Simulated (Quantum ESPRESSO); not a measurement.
# 2H-MoSe2, 2 layers, AA' stacking, stepped through the field along the normal, part 2 of 4

Wanted: a table for 2H-MoSe2, 2 layers, AA' stacking against the field along the normal, and what can be fitted to it.

Quantum ESPRESSO 7.5; plane-wave DFT, PBE, GBRV ultrasoft pseudopotentials.

So far. Step 2 (Relaxing cell and ions of the reference):  The last row is no step: it is a fresh SCF in the final cell with a new plane-wave basis, +1 meV from the row before.

## Step 3: Ground state, 0 V/Å

The self-consistent run of this member.

Level of this step: plane-wave DFT, PBE, GBRV ultrasoft pseudopotentials (Quantum ESPRESSO 7.5).

The input, m0.scf.in:

```
&control
  prefix = 'm0.scf'
  outdir = './out'
  pseudo_dir = './pseudo'
  calculation = 'scf'
  tprnfor = .true.
  tefield = .true.
  dipfield = .true.
/
&system
  ibrav = 0
  nat = 6
  ntyp = 2
  ecutwfc = 40
  ecutrho = 200
  occupations = 'smearing'
  smearing = 'fd'
  degauss = 0.002
  edir = 3
  emaxpos = 0.97
  eopreg = 0.04
  eamp = 0.0
  nbnd = 32
/
&electrons
  conv_thr = 1e-09
  mixing_beta = 0.4
  electron_maxstep = 120
  mixing_mode = 'plain'
/
ATOMIC_SPECIES
  Se  78.9710  se_pbe_v1.uspp.F.UPF
  Mo  95.9500  mo_pbe_v1.uspp.F.UPF
CELL_PARAMETERS angstrom
  3.28175347800000 0.00000000000000 0.00000000000000
  -1.64087673900000 2.84208188000000 0.00000000000000
  0.00000000000000 0.00000000000000 27.26212734700000
ATOMIC_POSITIONS crystal
  Se  0.333333333300 0.666666666700 0.320599441100
  Mo  0.000000000000 0.000000000000 0.382002091400
  Se  0.333333333300 0.666666666700 0.443413691500
  Se  0.000000000000 0.000000000000 0.556586308500
  Mo  0.333333333300 0.666666666700 0.617997908600
  Se  0.000000000000 0.000000000000 0.679400558900
K_POINTS automatic
  12 12 1 0 0 0
```

Run with:

```
$ OMP_NUM_THREADS=1 mpirun -n 4 pw.x -nk 4 -in m0.scf.in > m0.scf.out
```

What it wrote:

```text
[banner, memory and clock lines left out]
Program PWSCF v.7.5 starts
[citation notice left out]

[...]
bravais-lattice index     =            0
     lattice parameter (alat)  =       6.2016  a.u.
     unit-cell volume          =    1715.9273 (a.u.)^3
     number of atoms/cell      =            6
     number of atomic types    =            2
     number of electrons       =        52.00
     number of Kohn-Sham states=           32
     kinetic-energy cutoff     =      40.0000  Ry
     charge density cutoff     =     200.0000  Ry
     scf convergence threshold =      1.0E-09
     mixing beta               =       0.4000
     number of iterations used =            8  plain     mixing
     Exchange-correlation= SLA  PW   PBE  PBE
                           (   1   4   3   4   0   0   0)

[...]
PseudoPot. # 1 for Se read from file:
     ./pseudo/se_pbe_v1.uspp.F.UPF
     Pseudo is Ultrasoft + core correction, Zval =  6.0
     Generated by new atomic code, or converted to UPF format
     Using radial grid of  877 points,  6 beta functions with:
                l(1) =   0
                l(2) =   0
                l(3) =   1
                l(4) =   1
                l(5) =   2
                l(6) =   2
     Q(r) pseudized with  8 coefficients,  rinner =    1.300   1.300   1.300
                                                       1.300   1.300

     PseudoPot. # 2 for Mo read from file:
     ./pseudo/mo_pbe_v1.uspp.F.UPF
     Pseudo is Ultrasoft + core correction, Zval = 14.0
     Generated by new atomic code, or converted to UPF format
     Using radial grid of  889 points,  6 beta functions with:
                l(1) =   0
                l(2) =   0
                l(3) =   1
                l(4) =   1
                l(5) =   2
                l(6) =   2
     Q(r) pseudized with  6 coefficients,  rinner =    1.000   1.000   1.000
                                                       1.000   1.000

     atomic species   valence    mass     pseudopotential
     Se                6.00    78.97100     Se( 1.00)
     Mo               14.00    95.95000     Mo( 1.00)

     No symmetry found

[...]
number of k points=    74  Fermi-Dirac smearing, width (Ry)=  0.0020
[...]
Dense  grid:    81675 G-vectors     FFT dimensions: (  27,  27, 240)

     Smooth grid:    58647 G-vectors     FFT dimensions: (  25,  25, 216)

     Initial potential from superposition of free atoms

     starting charge      51.9976, renormalised to      52.0000

     negative rho (up, down):  2.958E-03 0.000E+00

     Adding external electric field

     Computed dipole along edir(3) :
        Dipole                0.0000 Ry au,          0.0000 Debye
        Dipole field          0.0000 Ry au,

        Potential amp.       -0.0000 Ry
        Total length         49.4572 bohr

     Starting wfcs are   42 randomized atomic wfcs

     per-process dynamical memory:   122.2 Mb

     Self-consistent Calculation

     iteration #  1     ecut=    40.00 Ry     beta= 0.40
     Davidson diagonalization with overlap
     ethr =  1.00E-02,  avg # of iterations =  2.0

     Threshold (ethr) on eigenvalues was too large:
     Diagonalizing with lowered threshold

     Davidson diagonalization with overlap
     ethr =  7.78E-04,  avg # of iterations =  1.0

     negative rho (up, down):  3.035E-03 0.000E+00

     Adding external electric field

     Computed dipole along edir(3) :
        Dipole               -0.0001 Ry au,         -0.0002 Debye
        Dipole field         -0.0000 Ry au,

        Potential amp.        0.0001 Ry
        Total length         49.4572 bohr

     total energy              =    -453.22637930 Ry
     estimated scf accuracy    <       0.43058674 Ry

     iteration #  2     ecut=    40.00 Ry     beta= 0.40
[...]
negative rho (up, down):  2.967E-03 0.000E+00

[...]
Dipole                0.0002 Ry au,          0.0005 Debye
[...]
total energy              =    -453.27041757 Ry
     estimated scf accuracy    <       0.95807107 Ry

     iteration #  3     ecut=    40.00 Ry     beta= 0.40
[...]
negative rho (up, down):  2.973E-03 0.000E+00

[...]
Dipole               -0.0010 Ry au,         -0.0024 Debye
[...]
total energy              =    -453.37640892 Ry
     estimated scf accuracy    <       0.01549101 Ry

     iteration #  4     ecut=    40.00 Ry     beta= 0.40
[...]
negative rho (up, down):  2.998E-03 0.000E+00

[...]
Dipole                0.0002 Ry au,          0.0006 Debye
[...]
total energy              =    -453.37935054 Ry
     estimated scf accuracy    <       0.08098544 Ry

     iteration #  5     ecut=    40.00 Ry     beta= 0.40
[...]
negative rho (up, down):  3.010E-03 0.000E+00

[...]
Dipole               -0.0009 Ry au,         -0.0022 Debye
[...]
total energy              =    -453.37945143 Ry
     estimated scf accuracy    <       0.01175115 Ry

     iteration #  6     ecut=    40.00 Ry     beta= 0.40
[...]
negative rho (up, down):  3.002E-03 0.000E+00

[...]
Dipole                0.0025 Ry au,          0.0063 Debye
[...]
total energy              =    -453.38206233 Ry
     estimated scf accuracy    <       0.01950195 Ry

[...]
iteration # 14     ecut=    40.00 Ry     beta= 0.40
[...]
negative rho (up, down):  3.012E-03 0.000E+00

[...]
Dipole                0.0000 Ry au,          0.0001 Debye
[...]
total energy              =    -453.38383505 Ry
     estimated scf accuracy    <       0.00000002 Ry

     iteration # 15     ecut=    40.00 Ry     beta= 0.40
[...]
negative rho (up, down):  3.012E-03 0.000E+00

[...]
Dipole                0.0000 Ry au,          0.0000 Debye
[...]
total energy              =    -453.38383505 Ry
     estimated scf accuracy    <          4.9E-09 Ry

     iteration # 16     ecut=    40.00 Ry     beta= 0.40
[...]
negative rho (up, down):  3.012E-03 0.000E+00

[...]
Dipole                0.0000 Ry au,          0.0000 Debye
[...]
total energy              =    -453.38383506 Ry
     estimated scf accuracy    <          1.8E-09 Ry

     iteration # 17     ecut=    40.00 Ry     beta= 0.40
[...]
negative rho (up, down):  3.012E-03 0.000E+00

[...]
Dipole                0.0000 Ry au,          0.0001 Debye
[...]
End of self-consistent calculation

          k = 0.0000 0.0000 0.0000 (  7363 PWs)   bands (ev):

   -58.7267 -58.7267 -32.8871 -32.8870 -32.6908 -32.6908 -32.6908 -32.6908
   -12.3024 -12.1316 -11.3149 -11.0833  -3.7410  -3.1256  -0.4268  -0.0077
    -0.0077   0.0014   0.0014   0.7553   0.9802   0.9802   1.0065   1.0065
     1.5923   2.3124   4.9877   4.9877   5.0368   5.0368   5.2056   5.2056

          k = 0.0000 0.0962 0.0000 (  7349 PWs)   bands (ev):

   -58.7251 -58.7250 -32.8832 -32.8832 -32.7093 -32.7092 -32.6951 -32.6950
   -12.2050 -12.0352 -11.2576 -11.0320  -3.6235  -3.0085  -0.5814  -0.2629
    -0.2470   0.0879   0.1007   0.2932   0.8185   0.8483   1.0222   1.2466
     1.5981   2.2065   4.7489   4.7535   4.8291   4.8937   5.0074   5.1438

[...]
the Fermi energy is     2.8535 ev

!    total energy              =    -453.38383506 Ry
     estimated scf accuracy    <          2.6E-10 Ry
     smearing contrib. (-TS)   =      -0.00000000 Ry
     internal energy E=F+TS    =    -453.38383506 Ry

     The total energy is F=E-TS. E is the sum of the following terms:
     one-electron contribution =   -2920.75969582 Ry
     hartree contribution      =    1467.38957726 Ry
     xc contribution           =    -157.71283493 Ry
     ewald contribution        =    1157.69911842 Ry
     electric field correction =       0.00000000 Ry

     convergence has been achieved in  17 iterations

     negative rho (up, down):  3.012E-03 0.000E+00

     Forces acting on atoms (cartesian axes, Ry/au):

     atom    1 type  1   force =     0.00000002   -0.00000001   -0.00496856
     atom    2 type  2   force =    -0.00000002   -0.00000002   -0.00206994
     atom    3 type  1   force =    -0.00000001    0.00000003    0.00006141
     atom    4 type  1   force =     0.00000002    0.00000001   -0.00006377
     atom    5 type  2   force =    -0.00000002   -0.00000001    0.00207267
     atom    6 type  1   force =     0.00000001   -0.00000000    0.00496818

     Total force =     0.007613     Total SCF correction =     0.000049

[...]
```

It took 2.5 min on 4 MPI ranks of Arm Neoverse V2, shared host; peak memory 0.85 GiB; 9.9 min of CPU time.

Read from the output:

* free energy: -6168.6013 eV
* Fermi energy: 2.853 eV
* dipole along the normal: 2.08e-5 e·Å
* valence top, on the run's zero: 2.312 eV
* conduction bottom, on the run's zero: 3.479 eV
* gap by band count: 1.166 eV

## Step 4: Electrostatic potential, 0 V/Å

plot_num = 11 writes the bare and Hartree potential, from which vacuum levels or, in a crystal, the mean potential are read.

The input, m0.pot.in:

```
&inputpp
  prefix = 'm0.scf'
  outdir = './out'
  filplot = 'm0.pot.dat'
  plot_num = 11
/
```

Run with:

```
$ OMP_NUM_THREADS=1 mpirun -n 4 pp.x -in m0.pot.in > m0.pot.out
```

What it wrote:

```text
[banner, memory and clock lines left out]
Program POST-PROC v.7.5 starts

          URL

     ./out/m0.scf.save/

     IMPORTANT: XC functional enforced from input :
     Exchange-correlation= PBE
                           (   1   4   3   4   0   0   0)
     Any further DFT definition will be discarded
     Please, verify this is what you really want

     negative rho (up, down):  3.012E-03 0.000E+00

     Adding external electric field

     Computed dipole along edir(3) :
        Dipole                0.0000 Ry au,          0.0001 Debye
        Dipole field          0.0000 Ry au,

        Potential amp.       -0.0000 Ry
        Total length         49.4572 bohr

     Calling punch_plot, plot_num =  11

     Adding external electric field

     Computed dipole along edir(3) :
        Dipole                0.0000 Ry au,          0.0001 Debye
        Dipole field          0.0000 Ry au,

        Potential amp.       -0.0000 Ry
        Total length         49.4572 bohr

     Writing data to file  m0.pot.dat
     Message from routine chdens:
     namelist plot not found or invalid, exiting
```

The job ended after 0.93 s (4 MPI ranks; peak memory 0.1 GiB).

Read from the output:

| Item | Value |
| --- | --- |
| slope of the potential above | 4.64e-5 eV/Å |
| upper vacuum line continued to the top atoms, over the valence top | 5.081 eV |
| slope of the potential below | -3.74e-5 eV/Å |
| lower vacuum line continued to the bottom atoms, over the valence top | 5.082 eV |
| vacuum level at the upper face over the valence top of the mesh | 5.082 eV |
| vacuum level at the lower face over the valence top of the mesh | 5.082 eV |

The potential energy, planar mean oscillates, so the rows of the table below give means over windows of 1 Å about each position, cut where the curve ends. Its maxima inside the range that stand out by 2 % of the span (Å: eV): 9.5: -5.13, 11.4: -5.28, 13.6: 4.03, 15.9: -5.28, 17.7: -5.13. Its minima: 8.7: -16.6, 10.5: -25.3, 12.0: -16.5, 15.2: -16.5, 16.8: -25.3, 18.5: -16.6.

Electrostatic potential energy of an electron, with the sawtooth; zero at the highest filled level of the SCF mesh. The potential energy, planar mean by z; means over each step:

```
z (Å)  potential energy, planar mean (eV)
    0                                5.08
    1                                5.08
    2                                5.08
    3                                5.08
    4                                5.08
    5                                5.08
    6                                5.06
    7                                4.65
    8                               -2.61
    9                               -12.2
   10                               -15.5
   11                               -12.3
   12                               -13.2
   13                             -0.0345
   14                                2.47
   15                               -12.1
   16                               -9.16
   17                               -19.6
   18                               -9.77
   19                               -7.43
   20                                4.12
   21                                5.03
   22                                5.08
   23                                5.08
   24                                5.08
   25                                5.08
   26                                5.08
   27                                5.08
```

(Continued in part 3 of 4.)

[Logs are printed without paths, hosts, clocks, repeated set-up lines and the standing remarks that a program may print on its own settings, such as how far it seeks lower states.]

[Hosts, paths, dates, database ids (printed as entryN), source tags and the programs' standing remarks are cut or masked in the printed files.]

[Maps of the electrostatic potential energy from the unnamed code leave out the sawtooth potential of an applied field or a dipole correction, so their vacuum need not be flat; planar profiles and work functions include it.]
